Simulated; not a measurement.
## Simulated STM of Mo2NO2 MXene, 2 layers, AB

Aim: Tersoff-Hamann images and vacuum spectra of Mo2NO2 MXene, 2 layers, AB.

Calculated with an electronic-structure code; plane-wave DFT, PBE-D3(BJ), built-in PAW, in the first sound run; inputs show where later runs differ.

This is a report of a sequence of runs, with most program output left out.

**1. Set-up**

The cell holds 10 atoms: 4 O, 4 Mo and 2 N. Its edges and angles: a = 2.953 Å, b = 2.953 Å, c = 55.185 Å, α = 90.0°, β = 90.0°, γ = 120.0°. Vacuum lies along c.

**2. Relaxing the slab**

The starting cell is a guess, so the in-plane lattice and the atoms are relaxed first, with the slab cut off from its images along the normal.

The input, input.yaml:

```yaml
crystal:
  lattice:
    - [2.953236, 0.0, 0.0]
    - [-1.476618, 2.5575773994, 0.0]
    - [0.0, 0.0, 55.1846380234]
  atoms:
    - { symbol: O, position: [0.3333333333, 0.6666666667, 0.3905072276] }
    - { symbol: Mo, position: [0.6666666667, 0.3333333333, 0.4110000912], spin: 1.0 }
    - { symbol: "N", position: [0.0, 0.0, 0.4321158996] }
    - { symbol: Mo, position: [0.3333333333, 0.6666666667, 0.4532317081], spin: 1.0 }
    - { symbol: O, position: [0.6666666667, 0.3333333333, 0.4737245717] }
    - { symbol: O, position: [0.6666666667, 0.3333333333, 0.5262754283] }
    - { symbol: Mo, position: [0.0, 0.0, 0.5467682919], spin: 1.0 }
    - { symbol: "N", position: [0.3333333333, 0.6666666667, 0.5678841004] }
    - { symbol: Mo, position: [0.6666666667, 0.3333333333, 0.5889999088], spin: 1.0 }
    - { symbol: O, position: [0.0, 0.0, 0.6094927724] }
  periodic: [true, true, false]
magnetization:
  spin_polarized: true
kpoints:
  mp_grid: { grid: [11, 11, 1] }
hamiltonian:
  xc: pbe
  dispersion: d3bj
scf:
  occupations: { method: fermi_dirac, width: 0.05 }
  convergence: { dr2_threshold: 1.0e-09 }
relax:
  f_tol: 0.015
  max_steps: 90
  cell: {}
output:
  write_potential: true
  write_density: true
  volumetric_format: npy
```

Run with:

```
dft run input.yaml --threads 4 --pin off --max-ram 6144MiB --backend cpu --events-out ev --progress --plain --runs-dir out
```

Wall time 4.5 min (4 threads of Arm Neoverse V1, shared host); peak memory 1.5 GiB; 17 min of CPU time.

The steps of the relaxation:

| step | energy less that of the first step (eV) | largest force component (eV/Å) | volume (Å³) |
| --- | --- | --- | --- |
| 1 | 0.0000 | 0.8345 | 416.82 |
| 2 | -0.6341 | 1.3019 | 449.54 |
| 3 | -0.9413 | 0.7439 | 487.26 |
| 4 | -1.1245 | 0.4018 | 470.72 |
| 5 | -1.1509 | 0.1224 | 469.21 |
| 6 | -1.1524 | 0.0042 | 468.96 |
| 7 | -1.1523 | 0.0008 | 469.08 |
| 8* | -1.2575 | 0.0020 | 469.08 |
| 9 | -1.2586 | 0.0046 | 471.63 |
| 10 | -1.2584 | 0.0016 | 471.85 |
| 11* | -1.2609 | 0.0016 | 471.85 |

Relaxation steps marked * repeat the geometry before them on a plane-wave basis chosen anew for their cell, so energy and pressure can jump there.

The run keeps the 12 symmetry operations that it works with, so distortions that break them were not tested.

```csv
cell as run,before,after,change
a (Å),2.953,3.142,+6.4 %
b (Å),2.953,3.142,+6.4 %
```

The atoms that moved most (Å, along periodic axes as changes of fractional coordinates times the final cell, across vacuum about the mean position):

| atom | dx | dy | dz | length |
| --- | --- | --- | --- | --- |
| O1 | 0.000 | 0.000 | 0.425 | 0.425 |
| O10 | 0.000 | 0.000 | -0.425 | 0.425 |
| Mo9 | 0.000 | 0.000 | -0.334 | 0.334 |
| Mo2 | 0.000 | 0.000 | 0.334 | 0.334 |
| N3 | 0.000 | 0.000 | 0.212 | 0.212 |
| N8 | 0.000 | 0.000 | -0.212 | 0.212 |
| Mo4 | 0.000 | 0.000 | 0.090 | 0.090 |
| Mo7 | 0.000 | 0.000 | -0.090 | 0.090 |

This step gave:

| Quantity | Value |
| --- | --- |
| energy at zero smearing | -22864.9250 eV |

The lattice constant a goes from 2.953 to 3.142 Å.

**3. Band densities for the images**

This step: plane-wave DFT, PBE-D3(BJ), built-in PAW; Tersoff-Hamann images.

In the Tersoff-Hamann model the current follows the density of the states between the Fermi level and the bias, at the tip's place. That density is a faint tail, so the mesh is dense, empty bands are added and converged tightly, and narrow windows give the spectrum.

The cell differs from the one that the last finished run ended in (c 55.185 → 28.234 Å).

The input, input.yaml:

```yaml
crystal:
  lattice:
    - [3.1421506448, 0.0, 0.0]
    - [-1.5710753224, 2.7211822809, 0.0]
    - [0.0, 0.0, 28.2337950918]
  atoms:
    - { symbol: O, position: [0.3333333333, 0.6666666667, 0.30105765] }
    - { symbol: Mo, position: [0.6666666667, 0.3333333333, 0.3378769999] }
    - { symbol: "N", position: [0.0, 0.0, 0.3748161036] }
    - { symbol: Mo, position: [0.3333333333, 0.6666666667, 0.4117768087] }
    - { symbol: O, position: [0.6666666667, 0.3333333333, 0.4484145733] }
    - { symbol: O, position: [0.6666666667, 0.3333333333, 0.5515854267] }
    - { symbol: Mo, position: [0.0, 0.0, 0.5882231913] }
    - { symbol: "N", position: [0.3333333333, 0.6666666667, 0.6251838964] }
    - { symbol: Mo, position: [0.6666666667, 0.3333333333, 0.6621230001] }
    - { symbol: O, position: [0.0, 0.0, 0.69894235] }
kpoints:
  mp_grid: { grid: [24, 24, 1] }
hamiltonian:
  xc: pbe
  dispersion: d3bj
scf:
  occupations: { method: fermi_dirac, width: 0.05 }
  convergence: { dr2_threshold: 1.0e-09 }
  n_extra_bands: 18
efield:
  axis: 3
  dipole_correction: true
  ramp_position: 0.97
  ramp_width: 0.06
output:
  band_densities:
    - { e_range: [-1.2, 0] }
    - { e_range: [-2.0, 0] }
    - { e_range: [-2.8, 0] }
    - { e_range: [0, 1.2] }
    - { e_range: [0, 2.0] }
    - { e_range: [0, 2.8] }
    - { e_range: [-3.0, -2.8] }
    - { e_range: [-2.8, -2.6] }
    - { e_range: [-2.6, -2.4] }
    - { e_range: [-2.4, -2.2] }
    - { e_range: [-2.2, -2.0] }
    - { e_range: [-2.0, -1.8] }
    - { e_range: [-1.8, -1.6] }
    - { e_range: [-1.6, -1.4] }
    - { e_range: [-1.4, -1.2] }
    - { e_range: [-1.2, -1.0] }
    - { e_range: [-1.0, -0.8] }
    - { e_range: [-0.8, -0.6] }
    - { e_range: [-0.6, -0.4] }
    - { e_range: [-0.4, -0.2] }
    - { e_range: [-0.2, 0.0] }
    - { e_range: [0.0, 0.2] }
    - { e_range: [0.2, 0.4] }
    - { e_range: [0.4, 0.6] }
    - { e_range: [0.6, 0.8] }
    - { e_range: [0.8, 1.0] }
    - { e_range: [1.0, 1.2] }
    - { e_range: [1.2, 1.4] }
    - { e_range: [1.4, 1.6] }
    - { e_range: [1.6, 1.8] }
    - { e_range: [1.8, 2.0] }
    - { e_range: [2.0, 2.2] }
    - { e_range: [2.2, 2.4] }
    - { e_range: [2.4, 2.6] }
    - { e_range: [2.6, 2.8] }
    - { e_range: [2.8, 3.0] }
  band_residual_tolerance: 0.0001
  dos: { projected: true, e_range: [-5, 4] }
  write_potential: true
  write_density: true
  volumetric_format: npy
```

The job ended after 45 s (4 threads; peak memory 1.3 GiB; 2.9 min of CPU time).

Numbers from this step:

| Property | Result |
| --- | --- |
| energy at zero smearing | -22864.9290 eV |
| work function, upper face | 6.107 eV |
| dipole along the normal | 1.40e-7 e·Å |
| decay constant at -1.2 V | 1.479 Å⁻¹ |
| decay constant at -2 V | 1.518 Å⁻¹ |
| decay constant at -2.8 V | 1.517 Å⁻¹ |
| decay constant at +1.2 V | 1.350 Å⁻¹ |
| decay constant at +2 V | 1.265 Å⁻¹ |
| decay constant at +2.8 V | 1.083 Å⁻¹ |

Tip height over the top atom over a1 and a2. Constant current at the density 1.176e-08 e/Å^3, sample bias +1.2 V.

Ten even steps from '_' (4.973 Å) to '@' (5.028 Å):
```
@@@@@@%%##**++====--::::::::--====++**##%%@@@@@@
@@@@%%##**++====--::::::::::--====++**##%%@@@@@@
%%%%##**++==----::........::----==++**##%%%%@@@@
%%##**++==--::::..........::::--==++**##%%%%%%%%
##**++==--::::..________..::::--==++**####%%%%##
**++==--::::..__________..::::--==++****######**
++====--::..____________..::--====++************
====--::..______________..::--====++**********++
==--::....____________....::--====++++****++++==
--::::....__________....::::--====++++++++++====
--::::....________....::::----====++++++++====--
--::::..............::::----======++++++======--
--::::::::::::::::::::----========++++========--
--------::::::----------========++++++========--
======--------================++++++++==========
============================++++++++++==========
++++++++++++++++++++++++++++++++++++++++++++++++
******************++++++++++++++++++++++++++****
############********++++++========++++++********
%%%%%%%%%%####******++++==========++++******####
%%@@@@%%%%%%##****++++============++++****##%%%%
@@@@@@@@%%%%##****++==============++****##%%%%@@
@@@@@@@@%%##****++====--------====++****##%%@@@@
@@@@@@%%%%##**++====----------====++**##%%%%@@@@
```
Columns: a1 from 0 to 0.958; rows upwards: a2 from 0 to 0.958.

Tip height over the top atom over a1 and a2. Constant current at the density 6.138e-05 e/Å^3, sample bias +2.8 V.

Ten even steps from '0' (2.980 Å) to '9' (3.039 Å):
```
998876432110011234678899
988765432100012345678899
887654321100112345678888
776543211000112345677888
665432110000112345667777
544321100000112344566666
433211000000112334455554
322110000000112233444443
211100000000111223333332
110000000000011122222221
100000000000011111111111
000111111100001111111110
111111111111000000000000
112222222111100000000011
223333332211100000000111
334444433221100000001122
445555443321100000011233
566666544321100000112344
677776654321100001123456
788877654321100011234567
888887654321100112345678
999887654321101123456788
999887643211001123467889
999876543211011234567899
```
Columns: a1 from 0 to 0.958; rows upwards: a2 from 0 to 0.958.

Tip height over the top atom over a1 and a2. Constant current at the density 1.197e-05 e/Å^3, sample bias +2 V.

Values in Å, 12 rows by 16 columns, each cell a mean:
```
3.11 3.10 3.07 3.05 3.01 2.97 2.94 2.93 2.93 2.95 2.98 3.02 3.06 3.08 3.11 3.11
3.09 3.07 3.03 3.00 2.96 2.93 2.90 2.90 2.92 2.95 2.99 3.02 3.06 3.08 3.10 3.10
3.05 3.02 2.98 2.95 2.91 2.89 2.88 2.88 2.91 2.95 2.99 3.02 3.05 3.06 3.07 3.07
3.00 2.97 2.94 2.91 2.88 2.86 2.87 2.88 2.92 2.95 2.98 3.01 3.03 3.04 3.03 3.02
2.96 2.94 2.91 2.89 2.87 2.87 2.88 2.90 2.93 2.95 2.98 2.99 3.01 3.01 3.00 2.98
2.94 2.92 2.91 2.90 2.90 2.90 2.91 2.92 2.94 2.96 2.97 2.98 2.99 2.98 2.97 2.96
2.95 2.95 2.94 2.94 2.94 2.94 2.95 2.95 2.96 2.97 2.98 2.98 2.98 2.97 2.97 2.96
2.98 2.99 2.99 2.99 2.99 2.99 2.98 2.98 2.98 2.98 2.98 2.98 2.98 2.98 2.98 2.98
3.03 3.04 3.04 3.04 3.03 3.02 3.00 2.99 2.98 2.98 2.98 2.98 2.98 2.99 3.01 3.02
3.08 3.08 3.08 3.07 3.05 3.03 3.01 2.99 2.98 2.97 2.98 2.98 3.00 3.02 3.04 3.06
3.11 3.11 3.10 3.08 3.06 3.03 3.00 2.98 2.97 2.96 2.98 2.99 3.02 3.05 3.08 3.09
3.12 3.11 3.10 3.07 3.04 3.01 2.98 2.96 2.95 2.96 2.98 3.01 3.04 3.07 3.10 3.11
```
Columns: a1 from 0 to 0.958; rows upwards: a2 from 0 to 0.958.

Tip height over the top atom over a1 and a2. Constant current at the density 1.395e-05 e/Å^3, sample bias -2 V.

Ten even steps from '_' (2.83 Å) to '@' (3.15 Å):
```
@@@@@@%%%%##**++==----::::----==++**##%%%%@@@@@@
@@@@@@%%##****++==--::::::--==++****##%%@@@@@@@@
@@%%%%####**++==----::::----==++**####%%%%@@@@@@
%%%%####**++==----::::::----==++**####%%%%%%%%%%
####****++====--::::::::--====++****####%%%%%%%%
##****++====--::::::::::--====++****############
**++++==----::::::::::::----==++++**************
++====----::::::::::::::----====++++++++++++++++
==------::::::::::::::::------==================
----::::::::::::::::::::::----------------------
::::::::::::::::::::::::::::::::::::::::::::::::
::::::--------------::::::::::::..........::::::
::--------====--------::::....................::
----==============----::::....__________....::::
====++++++++++++====--::::..____________..::::--
++++**********++++==--::....__________....::--==
******####******++==--::....________....::--==++
##############**++==--::....______....::--==++**
##%%%%%%%%####**++==--::....____....::--==++**##
%%%%@@%%%%%%##**++==--::..........::--==++**##%%
@@@@@@@@%%%%##**++==--::::....::::--==++**##%%%%
@@@@@@@@%%%%##**++==--::::..::::--==++**##%%%%@@
@@@@@@@@%%%%##**++==--::::::::--==++**##%%%%@@@@
@@@@@@@@%%####**++==--::::::--==++**####%%@@@@@@
```
Columns: a1 from 0 to 0.958; rows upwards: a2 from 0 to 0.958.

Density over a1 and a2. Constant height 5 Å over the top atom, sample bias +2 V.

Ten even steps from '_' (7.33 × 1e-8 e/Å³) to '@' (8.06 × 1e-8 e/Å³):
```
@@@@%%##**++==--::::........::::--==++**##%%@@@@
@@%%##**++==--::::..........::::--==++**##%%@@@@
%%##****==----::....____....::----==****##%%%%%%
##**++====--::....______....::--====++**####%%##
**++==----::..____________..::----==++****####**
++==----::..______________..::----==++++******++
==--::::..________________..::::--====++++++++==
--::::....______________....::::--==============
::::....________________....::::----========----
::....__________________....::::--------------::
......________________......::::::--------::::::
..........______..........::::::::::::::::::::::
........................::::::::::::::::::::::::
::::::::::::::::::::::::::::::::::::::::::::::::
::::::--------::::::::::::::::::::::::::::::::::
--------==------------::::::::::::::::::::::----
==================------::::::::::::::::------==
++++++**++++++======----::::::::::::::----======
************++++====----::::::::::::----====++++
##########****++====----::::::::::----====++****
%%%%%%%%####**++====--::::::::::::--====++**####
@@@@@@%%%%##**++==----::::::::::----==++**##%%%%
@@@@@@%%##**++====--::::::::::::--====++**##%%@@
@@@@@@%%##**++==--::::......::::--==++**##%%@@@@
```
Columns: a1 from 0 to 0.958; rows upwards: a2 from 0 to 0.958.

Local density of states 4 A over the top atom against energy, zero at the Fermi level; values in e/(Å³ eV):

```csv
energy (eV),mean over the cell,over O (atom 10),over Mo (atom 9),over N (atom 8)
-2.90,3.9e-7,4.4e-7,3.6e-7,3.6e-7
-2.70,2.5e-7,2.8e-7,2.4e-7,2.4e-7
-2.30,1.4e-8,1.4e-8,1.3e-8,1.3e-8
-2.10,5.5e-8,5.8e-8,5.4e-8,5.4e-8
-1.70,3.8e-7,5.1e-7,2.7e-7,3.7e-7
-1.50,1.8e-7,2.3e-7,1.3e-7,1.7e-7
-1.10,2.7e-7,3.2e-7,2.4e-7,2.5e-7
-0.90,3.0e-7,3.9e-7,2.4e-7,2.6e-7
-0.50,4.1e-7,5.4e-7,3.4e-7,3.5e-7
-0.30,2.4e-7,3.0e-7,2.1e-7,2.0e-7
-0.10,2.5e-7,2.7e-7,2.6e-7,2.1e-7
0.30,1.3e-7,1.7e-7,1.2e-7,1.0e-7
0.50,0,0,0,0
0.90,6.3e-8,6.9e-8,5.9e-8,6.1e-8
1.10,2.6e-7,2.7e-7,2.7e-7,2.4e-7
1.50,7.1e-7,7.6e-7,7.2e-7,6.6e-7
1.70,2.2e-6,2.7e-6,1.9e-6,2.0e-6
2.10,1.8e-8,1.1e-8,3.1e-8,1.1e-8
2.30,3.6e-6,3.6e-6,3.7e-6,3.6e-6
2.70,8.3e-6,8.4e-6,8.2e-6,8.3e-6
2.90,4.8e-6,4.9e-6,4.7e-6,4.8e-6
```

States from 0 to 1.2 eV. The planar mean of the window's density by height over the top atom:

| height over the top atom (Å) | planar mean of the window's density (e/Å³) |
| --- | --- |
| 1.50 | 1.8e-4 |
| 1.75 | 8.6e-5 |
| 2.00 | 4.2e-5 |
| 2.25 | 2.1e-5 |
| 2.50 | 1.0e-5 |
| 2.75 | 5.2e-6 |
| 3.00 | 2.6e-6 |
| 3.25 | 1.3e-6 |
| 3.50 | 6.6e-7 |
| 3.75 | 3.3e-7 |
| 4.00 | 1.7e-7 |
| 4.25 | 8.6e-8 |
| 4.50 | 4.4e-8 |
| 4.75 | 2.3e-8 |
| 5.00 | 1.2e-8 |
| 5.25 | 6.1e-9 |
| 5.50 | 3.2e-9 |
| 5.75 | 1.7e-9 |
| 6.00 | 8.9e-10 |
| 6.25 | 4.7e-10 |
| 6.50 | 2.5e-10 |
| 6.75 | 1.3e-10 |
| 7.00 | 7.2e-11 |

Projected DOS per atom over height of the atomic layer and energy from the Fermi level. Layers: O Mo N Mo O O Mo N Mo O from below.

Values in states/eV, 22 rows by 10 columns, each cell a mean:
```
0.19 0.73 0.50 0.71 0.18 0.18 0.71 0.50 0.73 0.19
0.12 0.38 0.10 0.38 0.12 0.12 0.38 0.10 0.38 0.12
0.22 0.66 0.09 0.65 0.22 0.22 0.65 0.09 0.66 0.22
0.54 1.15 0.05 1.15 0.54 0.54 1.15 0.05 1.15 0.54
0.04 0.27 0.12 0.27 0.04 0.04 0.27 0.12 0.27 0.04
0.36 2.31 0.68 2.34 0.36 0.36 2.34 0.68 2.31 0.36
0.26 3.07 0.25 3.05 0.26 0.26 3.05 0.25 3.07 0.26
0.01 0.43 0.01 0.43 0.01 0.01 0.43 0.01 0.43 0.01
0.00 0.00 0.00 0.00 0.00 0.00 0.00 0.00 0.00 0.00
0.15 1.25 0.32 1.26 0.15 0.15 1.26 0.32 1.25 0.15
0.17 1.24 0.18 1.23 0.17 0.17 1.23 0.18 1.24 0.17
0.31 0.80 0.18 0.81 0.31 0.31 0.81 0.18 0.80 0.31
0.18 0.38 0.08 0.38 0.17 0.17 0.38 0.08 0.38 0.18
0.34 0.59 0.10 0.60 0.36 0.36 0.60 0.10 0.59 0.34
0.48 0.81 0.09 0.82 0.47 0.47 0.82 0.09 0.81 0.48
0.01 0.05 0.01 0.05 0.01 0.01 0.05 0.01 0.05 0.01
0.24 0.04 0.19 0.04 0.24 0.24 0.04 0.19 0.04 0.24
1.11 0.14 0.58 0.16 1.08 1.08 0.16 0.58 0.14 1.11
0.71 0.18 0.25 0.18 0.60 0.60 0.18 0.25 0.18 0.71
1.33 0.39 0.47 0.37 1.28 1.28 0.37 0.47 0.39 1.33
2.23 0.60 0.36 0.50 1.99 1.99 0.50 0.36 0.60 2.23
1.34 0.55 0.12 0.61 1.64 1.64 0.61 0.12 0.55 1.34
```
Columns: height of the atomic layer (Å) from 8.5 to 19.7 (not evenly spaced); rows upwards: energy from the Fermi level (eV) from -4.97 to 3.92.

[end of part 1 of 2]

[Logs are printed without paths, hosts, clocks, repeated set-up lines and the standing remarks that a program may print on its own settings, such as how far it seeks lower states.]

[Hosts, paths, dates, database ids (printed as entryN), source tags and the programs' standing remarks are cut or masked in the printed files.]
